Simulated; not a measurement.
## A ladder of settings on Sn(100)/C(100) interface (94 atoms)

Aim: see how far forces and energy of Sn(100)/C(100) interface (94 atoms) move when the settings change, and what each change costs. A setting counts as converged where the r.m.s. difference of forces stays under 1 % of the r.m.s. force.

Method: Kohn-Sham DFT, PBE, PAW (set soft_2), plane waves.

In doubt: Bader basins on short bonds can need a finer grid (step 2), which bears on Bader charges.

### 1. Starting point

The cell holds 94 atoms: 16 Sn and 78 C. Cell: a = 9.094 Å, b = 9.094 Å, c = 23.441 Å, α = 90.0°, β = 90.0°, γ = 90.0°. It derives from Sn and C. Diamond-structure Sn(100), 2 repeat layers, 4 surface cells, strained -0.90 and -0.90 %; diamond-structure C(100), 3 layers, 13 cells, -0.00 and -0.00 %; outer planes 2.08 Å apart, 12 Å of vacuum above; not relaxed, displaced by a Gaussian of 0.02 Å. Regions: Sn, 16 atoms (16 Sn); C, 78 atoms (78 C). Vacuum lies along c.

Limits known from the start: The host structure and its lattice constant were typed by rule, without a check against the phase diagram. Beside vacuum, support functions can miss their usual error bounds without a warning.

### 2. Plane-wave single point

This run is the reference for what follows, at a cutoff of 420 eV.

File input.yaml:

```yaml
crystal:
  lattice:
    - [9.0941, 0.0, 0.0]
    - [0.0, 9.0941, 0.0]
    - [0.0, 0.0, 23.44054]
  atoms:
    - { symbol: Sn, position: [0.00298, 0.00047, 0.25692] }
    - { symbol: Sn, position: [0.25426, 0.99878, 0.32499] }
    - { symbol: Sn, position: [0.25314, 0.25222, 0.39491] }
    - { symbol: Sn, position: [0.00302, 0.25236, 0.46484] }
    - { symbol: Sn, position: [0.99915, 0.49787, 0.25465] }
    - { symbol: Sn, position: [0.25506, 0.4973, 0.32656] }
    - { symbol: Sn, position: [0.25471, 0.74716, 0.39624] }
    - { symbol: Sn, position: [0.00591, 0.74795, 0.46575] }
    - { symbol: Sn, position: [0.50382, 0.00446, 0.25657] }
    - { symbol: Sn, position: [0.75138, 0.99819, 0.32752] }
    - { symbol: Sn, position: [0.75347, 0.25308, 0.39662] }
    - { symbol: Sn, position: [0.50289, 0.24798, 0.46435] }
    - { symbol: Sn, position: [0.50122, 0.49875, 0.25479] }
    - { symbol: Sn, position: [0.75349, 0.49989, 0.32445] }
    - { symbol: Sn, position: [0.74977, 0.74567, 0.39486] }
    - { symbol: Sn, position: [0.50469, 0.74841, 0.46585] }
    - { symbol: C, position: [0.79138, 0.88297, 0.55361] }
    - { symbol: C, position: [0.48198, 0.8453, 0.59276] }
    - { symbol: C, position: [0.59379, 0.92497, 0.62875] }
    - { symbol: C, position: [0.67462, 0.80969, 0.66727] }
    - { symbol: C, position: [0.55793, 0.73084, 0.70828] }
    - { symbol: C, position: [0.71162, 0.00234, 0.74533] }
    - { symbol: C, position: [0.56263, 0.72886, 0.55533] }
    - { symbol: C, position: [0.24746, 0.68707, 0.58942] }
    - { symbol: C, position: [0.36453, 0.7704, 0.63067] }
    - { symbol: C, position: [0.44364, 0.65358, 0.66603] }
    - { symbol: C, position: [0.32613, 0.58099, 0.70702] }
    - { symbol: C, position: [0.48243, 0.84407, 0.74345] }
    - { symbol: C, position: [0.86502, 0.26618, 0.55401] }
    - { symbol: C, position: [0.55736, 0.2315, 0.59198] }
    - { symbol: C, position: [0.67024, 0.30646, 0.62983] }
    - { symbol: C, position: [0.74671, 0.19401, 0.66745] }
    - { symbol: C, position: [0.63424, 0.11357, 0.70475] }
    - { symbol: C, position: [0.78514, 0.38524, 0.74272] }
    - { symbol: C, position: [0.63261, 0.1157, 0.55335] }
    - { symbol: C, position: [0.32789, 0.07574, 0.59096] }
    - { symbol: C, position: [0.44295, 0.16041, 0.63078] }
    - { symbol: C, position: [0.52035, 0.0384, 0.66782] }
    - { symbol: C, position: [0.40464, 0.96071, 0.70518] }
    - { symbol: C, position: [0.55988, 0.22881, 0.74342] }
    - { symbol: C, position: [0.40682, 0.96018, 0.55414] }
    - { symbol: C, position: [0.09623, 0.91982, 0.59194] }
    - { symbol: C, position: [0.21396, 0.99828, 0.62929] }
    - { symbol: C, position: [0.28667, 0.88601, 0.66888] }
    - { symbol: C, position: [0.17268, 0.80676, 0.7069] }
    - { symbol: C, position: [0.32483, 0.07436, 0.74422] }
    - { symbol: C, position: [0.17355, 0.81035, 0.55374] }
    - { symbol: C, position: [0.8659, 0.77205, 0.5907] }
    - { symbol: C, position: [0.98112, 0.84677, 0.62971] }
    - { symbol: C, position: [0.05733, 0.73223, 0.66802] }
    - { symbol: C, position: [0.94654, 0.65459, 0.70767] }
    - { symbol: C, position: [0.09702, 0.92425, 0.74447] }
    - { symbol: C, position: [0.94161, 0.65413, 0.55159] }
    - { symbol: C, position: [0.63279, 0.61723, 0.59276] }
    - { symbol: C, position: [0.75102, 0.69156, 0.63091] }
    - { symbol: C, position: [0.82426, 0.57529, 0.66839] }
    - { symbol: C, position: [0.71592, 0.50186, 0.7063] }
    - { symbol: C, position: [0.86641, 0.76757, 0.74564] }
    - { symbol: C, position: [0.71514, 0.4997, 0.55425] }
    - { symbol: C, position: [0.40886, 0.46422, 0.59225] }
    - { symbol: C, position: [0.51951, 0.54068, 0.62995] }
    - { symbol: C, position: [0.59729, 0.42707, 0.66801] }
    - { symbol: C, position: [0.48226, 0.34757, 0.70657] }
    - { symbol: C, position: [0.63558, 0.62039, 0.74427] }
    - { symbol: C, position: [0.47756, 0.34276, 0.55413] }
    - { symbol: C, position: [0.17588, 0.31256, 0.5919] }
    - { symbol: C, position: [0.28588, 0.38624, 0.63032] }
    - { symbol: C, position: [0.36705, 0.26929, 0.66788] }
    - { symbol: C, position: [0.2495, 0.19022, 0.70405] }
    - { symbol: C, position: [0.40289, 0.46285, 0.74512] }
    - { symbol: C, position: [0.25179, 0.19228, 0.55438] }
    - { symbol: C, position: [0.93974, 0.15249, 0.59061] }
    - { symbol: C, position: [0.06069, 0.2315, 0.63073] }
    - { symbol: C, position: [0.13669, 0.11716, 0.66682] }
    - { symbol: C, position: [0.02061, 0.03919, 0.70505] }
    - { symbol: C, position: [0.17381, 0.31061, 0.7449] }
    - { symbol: C, position: [0.01836, 0.03638, 0.55503] }
    - { symbol: C, position: [0.70901, 0.99693, 0.59238] }
    [... 10 atom lines left out ...]
    - { symbol: C, position: [0.09803, 0.42189, 0.55361] }
    - { symbol: C, position: [0.78764, 0.38438, 0.59219] }
    - { symbol: C, position: [0.90558, 0.46446, 0.63022] }
    - { symbol: C, position: [0.98161, 0.34646, 0.66631] }
    - { symbol: C, position: [0.86972, 0.26947, 0.7065] }
    - { symbol: C, position: [0.01996, 0.54209, 0.74276] }
kpoints:
  mp_grid: { grid: [2, 2, 1] }
hamiltonian:
  xc: pbe
scf:
  occupations: { method: gaussian, width: 0.05 }
output:
  forces: true
  populations: intrinsic
  dos:
    method: { smearing: { sigma: 0.15 } }
    de: 0.1
    projected:
      site_lists:
        C: [16, 17, 18, 19, 20, 21, 22, 23, 24, 25, 26, 27, 28, 29, 30, 31, 32, 33, 34, 35, 36, 37, 38, 39, 40, 41, 42, 43, 44, 45, 46, 47, 48, 49, 50, 51, 52, 53, 54, 55, 56, 57, 58, 59, 60, 61, 62, 63, 64, 65, 66, 67, 68, 69, 70, 71, 72, 73, 74, 75, 76, 77, 78, 79, 80, 81, 82, 83, 84, 85, 86, 87, 88, 89, 90, 91, 92, 93]
        Sn: [0, 1, 2, 3, 4, 5, 6, 7, 8, 9, 10, 11, 12, 13, 14, 15]
  eigenvalues: true
  bader: true
  write_density: true
  write_potential: true
  volumetric_format: npy
  elf: true
```

On the command line:

```console
> dft run input.yaml --threads 4 --pin off --max-ram 8192MiB --backend cpu --events-out ev --progress --plain --runs-dir out
```

Numbers of over 12 decimals in the logs are rounded to 6 here.

Output:

```text
Engine: dft, aarch64-unknown-linux-gnu
Pseudopotentials: kind: paw
Pseudopotential: Sn, paw, valence charge 14, recommended cutoff 420 eV (normal), Sn.paw
Pseudopotential: C, paw, valence charge 4, recommended cutoff 420 eV (normal), C.paw
[... 5 lines on functional and potentials left out ...]
Crystal: 94 atoms, lattice volume = 1938.595 Å³
Basis set: ecut = 420 eV, 37883 PW (Γ), exchange–correlation on 128×128×320 points (8 copies of the dense FFT grid, shifted against one another)
Bands: 362, of which v1, the nominal top of the filled ones, is band 268 counted from 1 (267 counted from 0)
Symmetry: 1 space group operations
Space group: P1 (ITA 1), of the structure as read, at distance tolerance 1.2e-4 Å
k-points: 4
[... 5 lines on functional and potentials left out ...]
Initial density: superposition of atomic densities (neutral atoms: chi_scale 0, normalization atom), corrected by the library's trained network
Initial wavefunctions: pseudopotential atomic-orbital guess
Functional: x = pbe(κ = 0.804, μ = 0.219515), c = pbe(β = 0.066725)
SCF iter   1: F=—  HF=-115867.984888 eV  |F-HF|=—  |Δ(HF+E_count)|=         —  Δρ=2.12e-2  dr2=1.84e2  ethr=1.77e-3  ⟨swp⟩=7.2  Hψ=7261  notcnv=0  defer=224
preconditioner: auto → LDOS  [metal: Δε(μ)=0.022 eV  Ē_g=16.002 eV  σ=0.050 eV  W_gap=0.24  n_scr=348 (ndim 8)  ℏωp=19.5 eV  f_vac=0.397  D(μ)=17.60/eV (n_scr^D=72)  β→1.0]
SCF iter   2: F=—  HF=-115868.462329 eV  |F-HF|=—  |Δ(HF+E_count)|=   4.77e-1  Δρ=1.79e-2  dr2=1.39e2  ethr=1.77e-3  ⟨swp⟩=2.5  Hψ=1892  notcnv=0  defer=338
SCF iter   3: F=—  HF=-115864.088759 eV  |F-HF|=—  |Δ(HF+E_count)|=    4.37e0  Δρ=6.80e-3  dr2=1.80e1  ethr=1.77e-3  ⟨swp⟩=2.2  Hψ=2289  notcnv=0  defer=344
SCF iter   4: F=—  HF=-115863.511513 eV  |F-HF|=—  |Δ(HF+E_count)|=   5.77e-1  Δρ=2.15e-3  dr2=8.13e-1  ethr=1.77e-3  ⟨swp⟩=2.0  Hψ=1287  notcnv=0  defer=333
SCF iter   5: F=—  HF=-115863.479024 eV  |F-HF|=—  |Δ(HF+E_count)|=   3.25e-2  Δρ=1.15e-3  dr2=2.87e-1  ethr=1.52e-4  ⟨swp⟩=2.2  Hψ=1608  notcnv=0  defer=332
SCF iter   6: F=—  HF=-115863.473552 eV  |F-HF|=—  |Δ(HF+E_count)|=   5.47e-3  Δρ=5.53e-4  dr2=4.70e-2  ethr=5.35e-5  ⟨swp⟩=1.0  Hψ=1116  notcnv=0  defer=332
SCF iter   7: F=—  HF=-115863.472520 eV  |F-HF|=—  |Δ(HF+E_count)|=   1.03e-3  Δρ=2.21e-4  dr2=3.87e-3  ethr=8.77e-6  ⟨swp⟩=2.0  Hψ=1224  notcnv=0  defer=332
SCF iter   8: F=—  HF=-115863.472524 eV  |F-HF|=—  |Δ(HF+E_count)|=   4.54e-6  Δρ=1.36e-4  dr2=2.12e-3  ethr=7.23e-7  ⟨swp⟩=2.0  Hψ=1762  notcnv=0  defer=332
SCF iter   9: F=—  HF=-115863.472438 eV  |F-HF|=—  |Δ(HF+E_count)|=   8.65e-5  Δρ=6.73e-5  dr2=5.20e-4  ethr=3.96e-7  ⟨swp⟩=1.8  Hψ=1280  notcnv=0  defer=332
SCF iter  10: F=—  HF=-115863.472435 eV  |F-HF|=—  |Δ(HF+E_count)|=   3.00e-6  Δρ=2.32e-5  dr2=3.32e-5  ethr=9.70e-8  ⟨swp⟩=2.0  Hψ=1496  notcnv=0  defer=332
SCF iter  11: F=—  HF=-115863.473529 eV  |F-HF|=—  |Δ(HF+E_count)|=   1.09e-3  Δρ=1.46e-5  dr2=1.41e-5  ethr=6.20e-9  ⟨swp⟩=2.0  Hψ=2165  notcnv=0  defer=332
SCF iter  12: F=—  HF=-115863.473529 eV  |F-HF|=—  |Δ(HF+E_count)|=   1.17e-7  Δρ=8.13e-6  dr2=3.56e-6  ethr=2.63e-9  ⟨swp⟩=2.0  Hψ=1993  notcnv=0  defer=332
SCF iter  13: F=—  HF=-115863.473529 eV  |F-HF|=—  |Δ(HF+E_count)|=   1.12e-7  Δρ=2.79e-6  dr2=4.24e-7  ethr=6.64e-10  ⟨swp⟩=3.0  Hψ=2013  notcnv=0  defer=332
SCF iter  14: F=—  HF=-115863.473529 eV  |F-HF|=—  |Δ(HF+E_count)|=   2.80e-8  Δρ=1.38e-6  dr2=1.18e-7  ethr=1.87e-11  ⟨swp⟩=38.5  Hψ=17935  notcnv=0
SCF iter  15: F=-115863.473529 eV  HF=-115863.473529 eV  |F-HF|=1.44e-8  |Δ(HF+E_count)|=  3.06e-10  Δρ=6.51e-7  dr2=2.21e-8  ethr=1.87e-11  ⟨swp⟩=11.0  Hψ=10261  notcnv=0
SCF 1 converged in 15 iterations: F = -115863.473529 eV  dr2 = 2.21e-8
  greatest PAW one-centre occupation: 0.992 electrons in one spin orbital (limit 2), on the Sn atom at site 3 (counted from 0), in its partial waves of l = 2
WARN: The output density's exchange-correlation potential varies sharply where the density is thin. Do not read a vacuum level from v_tot or v_xc, or from such a field of the output density. On a cell that repeats whose density bears no net charge and no dipole along the vacuum's axis use v_es (v_loc + v_h of the components); [...]
SCF converged after 15 iterations
Free energy (F): -115863.473529 eV
Harris-Foulkes:  -115863.473529 eV  (|F-HF|=1.44e-8)
Internal energy: -115863.413662 eV  (E = F + TS)
E sigma→0 (E₀):  -115863.443595 eV
Entropy (-TS):   -0.059867 eV (-0.637 meV/atom)
Fermi energy:    2.233409 eV
--- Per-component energies (eV) ---
  E_band       = -4994.028268
  E_kinetic    = 9881.890725
  E_local      = -282351.625272  (includes V_loc(G=0)·N_el)
  E_nonlocal   = 1572.339556
  E_hartree    = 139098.829116
  E_xc         = -9818.882714
  E_vxc        = -6116.348397  (∫ρ·V_xc dr)
  E_paw        = -73898.097656  (= ΣΔE_a)
  E_vpaw       = -6177.968464  (= ΣTr[D̂ρ^β])
  E_aug_tail   = 0.000566  (compensation charges beyond the density's cutoff)
  E_ewald      = 99652.132017
  E_smearing   = -0.059867  (= −TS)
  E_closure    = -0.000000  (closes the sum)
  Σ components = -115863.473529   (vs F -115863.473529, Δ=0.00e0)
--- Forces (eV/Å), atoms counted from 1 ---
  atom   1  Sn    -0.18887917     0.11499773    -0.75950276
  atom   2  Sn    -0.06873364    -0.06173424     0.51614791
  atom   3  Sn     0.05382568    -0.49135217     0.11108107
  atom   4  Sn     0.07913871     0.07624679     3.23075349
  atom   5  Sn     0.45455470    -0.13293651    -0.65364757
  atom   6  Sn    -0.27785865     0.29180592    -0.23327920
  atom   7  Sn     0.05389953     0.08163145    -0.17267308
  atom   8  Sn     0.02206863     0.17743397     2.54974564
  atom   9  Sn     0.08117293     0.10069494    -0.82332610
  atom  10  Sn     0.11049295     0.11521785     0.21903262
  atom  11  Sn    -0.02583695    -0.03077528    -0.44997133
  atom  12  Sn     0.06261680    -0.09984442     2.66862653
  atom  13  Sn     0.06971246    -0.04433867    -0.63496984
  atom  14  Sn    -0.14078766    -0.06978732     0.16567624
[...]
atom  93  C     -1.22588774     0.01976008     1.69209822
  atom  94  C      0.59322236    -0.67579493    -1.23411410
  max |Σ_I F_I| component: 1.29e-5 eV/Å
--- Band table (eV) ---
  k-point 0: bands = ["-19.5416", "-19.5070", "-19.5008", "-19.4833", [... 346 levels ...], "9.7220", "9.7488", "9.7801", "9.8291", "9.8387", "9.8888", "9.9662", "10.0223", "10.0698", "10.0968", "10.1161", "10.1860"]
[...]
--- intrinsic populations: 94 sites ---
  site symbol       q [e]
     0     Sn     13.9376
     1     Sn     14.0811
     2     Sn     13.9885
[...]
93      C      4.0299
  spilling = -0.000000 (of n_electrons = 536.000000)
--- Bader charges: 94 sites ---
  site symbol  charge [e]  shift [e]
     0     Sn      0.1558     0.0000
     1     Sn     -0.1529     0.0000
     2     Sn      0.0581     0.0000
[...]
93      C     -0.0495     0.0000
  estimated error of the sums over rays = 7.1e-4 e
```

The job ended after 6.7 min (4 threads of Arm Neoverse V2, shared host; peak memory 5.9 GiB).

The program notes that it cut back its work space to fit the memory limit and the exchange-correlation potential is rough where the density is thin.

Numbers from this run:

* free energy: -115863.4735 eV
* free energy per atom: -1232.5901 eV/atom
* SCF cycles: 15
* r.m.s. force component: 1.161 eV/Å
* longest force: 4.136 eV/Å
* Fermi energy: 2.233 eV
* levels partly filled by over 2 per cent: 13

The r.m.s. force component of 1.2 eV/Å sets the scale for the differences below.

### 3. Γ point alone

Dropping to Γ tests how far the cell itself samples the zone.

input.yaml, the sections that differ from step 2:

```yaml
kpoints:
  mp_grid: { grid: [1, 1, 1] }
output:
  forces: true
  populations: true
  dos:
    method: { smearing: { sigma: 0.1 } }
    de: 0.1
    projected:
      site_lists:
        C: [16, 17, 18, 19, 20, 21, 22, 23, 24, 25, 26, 27, 28, 29, 30, 31, 32, 33, 34, 35, 36, 37, 38, 39, 40, 41, 42, 43, 44, 45, 46, 47, 48, 49, 50, 51, 52, 53, 54, 55, 56, 57, 58, 59, 60, 61, 62, 63, 64, 65, 66, 67, 68, 69, 70, 71, 72, 73, 74, 75, 76, 77, 78, 79, 80, 81, 82, 83, 84, 85, 86, 87, 88, 89, 90, 91, 92, 93]
        Sn: [0, 1, 2, 3, 4, 5, 6, 7, 8, 9, 10, 11, 12, 13, 14, 15]
  eigenvalues: true
# crystal, hamiltonian, scf: as in step 2
```

Output:

```text
[...]
Crystal: 94 atoms, lattice volume = 1938.595 Å³
Basis set: ecut = 420 eV, 37883 PW (Γ), exchange–correlation on 128×128×320 points (8 copies of the dense FFT grid, shifted against one another)
Bands: 362, of which v1, the nominal top of the filled ones, is band 268 counted from 1 (267 counted from 0)
Symmetry: 1 space group operations
[...]
k-points: 1
[...]
SCF iter   1: F=—  HF=-115863.671526 eV  |F-HF|=—  |Δ(HF+E_count)|=         —  Δρ=1.97e-2  dr2=1.22e2  ethr=1.77e-3  ⟨swp⟩=7.0  Hψ=1792  notcnv=0  defer=57
[...]
SCF iter  16: F=-115860.696415 eV  HF=-115860.696415 eV  |F-HF|=3.35e-8  |Δ(HF+E_count)|=   1.78e-8  Δρ=1.13e-6  dr2=4.97e-8  ethr=1.87e-11  ⟨swp⟩=32.0  Hψ=2900  notcnv=0
SCF 1 converged in 16 iterations: F = -115860.696415 eV  dr2 = 4.97e-8
[...]
SCF converged after 16 iterations
Free energy (F): -115860.696415 eV
[...]
Internal energy: -115860.607482 eV  (E = F + TS)
E sigma→0 (E₀):  -115860.651949 eV
Entropy (-TS):   -0.088933 eV (-0.946 meV/atom)
Fermi energy:    2.180155 eV
[...]
--- Forces (eV/Å), atoms counted from 1 ---
  atom   1  Sn    -0.19207383     0.00041025    -0.78199080
  atom   2  Sn    -0.00990219     0.03613543     0.77855150
  atom   3  Sn     0.12815601    -0.51260912    -0.45909553
  atom   4  Sn     0.09798817     0.13194076     3.07786479
  atom   5  Sn     0.47167988    -0.06267761    -0.61794681
  atom   6  Sn    -0.34259794     0.27768345     0.10474185
  atom   7  Sn    -0.00850893     0.06823165    -0.74496063
  atom   8  Sn     0.10914321     0.14969026     2.42106976
  atom   9  Sn     0.06011235     0.07267727    -0.80907714
  atom  10  Sn     0.13330526     0.10226156     0.53009075
  atom  11  Sn    -0.05861965    -0.06332902    -1.21696640
  atom  12  Sn    -0.09278035    -0.06717006     2.45636472
  atom  13  Sn     0.12033967    -0.02809919    -0.67985329
  atom  14  Sn    -0.18193805    -0.09867566     0.49986177
[...]
atom  93  C     -1.16490785     0.05634239     1.70938537
  atom  94  C      0.58396781    -0.70966757    -1.25357008
  max |Σ_I F_I| component: 4.77e-5 eV/Å
--- Band table (eV) ---
[...]
--- Löwdin populations: 94 sites ---
  site symbol       q [e]
     0     Sn     13.9287
     1     Sn     14.0327
     2     Sn     13.9103
[...]
93      C      3.9895
  spilling = 0.004460 (of n_electrons = 536.000000)
```

Wall time 30 s (4 threads); peak memory 2.2 GiB; 1.9 min of CPU time.

Forces differ from the reference by 118 meV/Å r.m.s., 10 % of their size, far over a tolerance of 1 %; the energy by +30 meV/atom. The setting is coarser than the default on purpose.

### 4. R2SCAN+rVV10 (500 eV)

The model changes to r2SCAN+rVV10: the semilocal functional is swapped along with the treatment of dispersion, so the differences belong to both. Besides, the cutoff goes from 420 to 500 eV.

This step: Kohn-Sham DFT, r2SCAN+rVV10, PAW (set soft_2), plane waves.

Changes to input.yaml since step 3:

```diff
@@ -8,5 +8,6 @@
 kpoints:
-  mp_grid: { grid: [1, 1, 1] }
+  mp_grid: { grid: [2, 2, 1] }
 hamiltonian:
-  xc: pbe
+  xc: r2scan
+  dispersion: rvv10
 scf:
@@ -15,5 +16,5 @@
   forces: true
-  populations: true
+  populations: intrinsic
   dos:
-    method: { smearing: { sigma: 0.1 } }
+    method: { smearing: { sigma: 0.15 } }
     de: 0.1
```

Output:

```text
[...]
Crystal: 94 atoms, lattice volume = 1938.595 Å³
Basis set: ecut = 500 eV, 49321 PW (Γ), exchange–correlation on 300×300×768 points (64 copies of the dense FFT grid, shifted against one another)
Bands: 362, of which v1, the nominal top of the filled ones, is band 268 counted from 1 (267 counted from 0)
Symmetry: 1 space group operations
[...]
k-points: 4
[... 3 lines on functional and potentials left out ...]
rVV10 density: all electrons in the spheres
[...]
SCF iter   1: F=—  HF=-116104.836358 eV  |F-HF|=—  |Δ(HF+E_count)|=         —  Δρ=1.96e-2  dr2=1.45e2  dr2_τ=1.19e1  ethr=1.77e-3  ⟨swp⟩=7.2  Hψ=7230  notcnv=0  defer=231
[...]
SCF iter  12: F=—  HF=-116103.005118 eV  |F-HF|=—  |Δ(HF+E_count)|=   1.18e-8  Δρ=2.79e-6  dr2=4.27e-7  dr2_τ=1.24e-8  ethr=3.38e-10  ⟨swp⟩=2.5  Hψ=2081  notcnv=0  defer=330
SCF iter  13: F=-116103.005117 eV  HF=-116103.005118 eV  |F-HF|=5.98e-8  |Δ(HF+E_count)|=   1.48e-8  Δρ=1.27e-6  dr2=9.95e-8  dr2_τ=2.21e-9  ethr=1.87e-11  ⟨swp⟩=28.5  Hψ=12841  notcnv=0
SCF 1 converged in 13 iterations: F = -116103.005117 eV  dr2 = 9.95e-8
[...]
SCF converged after 13 iterations
Free energy (F): -116103.005117 eV
[...]
Internal energy: -116102.959654 eV  (E = F + TS)
E sigma→0 (E₀):  -116102.982386 eV
Entropy (-TS):   -0.045463 eV (-0.484 meV/atom)
Fermi energy:    2.063173 eV
[...]
Σ components = -116103.005117   (vs F -116103.005117, Δ=0.00e0)
--- Forces (eV/Å), atoms counted from 1 ---
  atom   1  Sn    -0.18696928     0.11355402    -0.54820631
  atom   2  Sn    -0.08213148    -0.06517186     0.56351089
  atom   3  Sn     0.04984758    -0.50762902     0.21820736
  atom   4  Sn     0.04534392     0.08772889     3.29356218
[...]
atom  94  C      0.57852753    -0.70165003    -1.33734772
  max |Σ_I F_I| component: 8.59e-5 eV/Å
--- Band table (eV) ---
[...]
--- intrinsic populations: 94 sites ---
  site symbol       q [e]
     0     Sn     13.9320
     1     Sn     14.0873
     2     Sn     13.9926
[...]
93      C      4.0316
  spilling = 0.000000 (of n_electrons = 536.000000)
```

Elapsed: 8.1 min, on 4 threads; peak memory 7.5 GiB; 31 min of CPU time.

The program notes that it cut back its work space to fit the memory limit.

Keys that differ from the reference: hamiltonian.dispersion = "rvv10" and hamiltonian.xc = "r2scan".

Forces differ from the reference by 46 meV/Å r.m.s., 4.0 % of their size.

(Part 1 of 3 ends here.)

[Logs are printed without paths, hosts, clocks, repeated set-up lines and the standing remarks that a program may print on its own settings, such as how far it seeks lower states.]

[Hosts, paths, dates, database ids (printed as entryN), source tags and the programs' standing remarks are cut or masked in the printed files.]
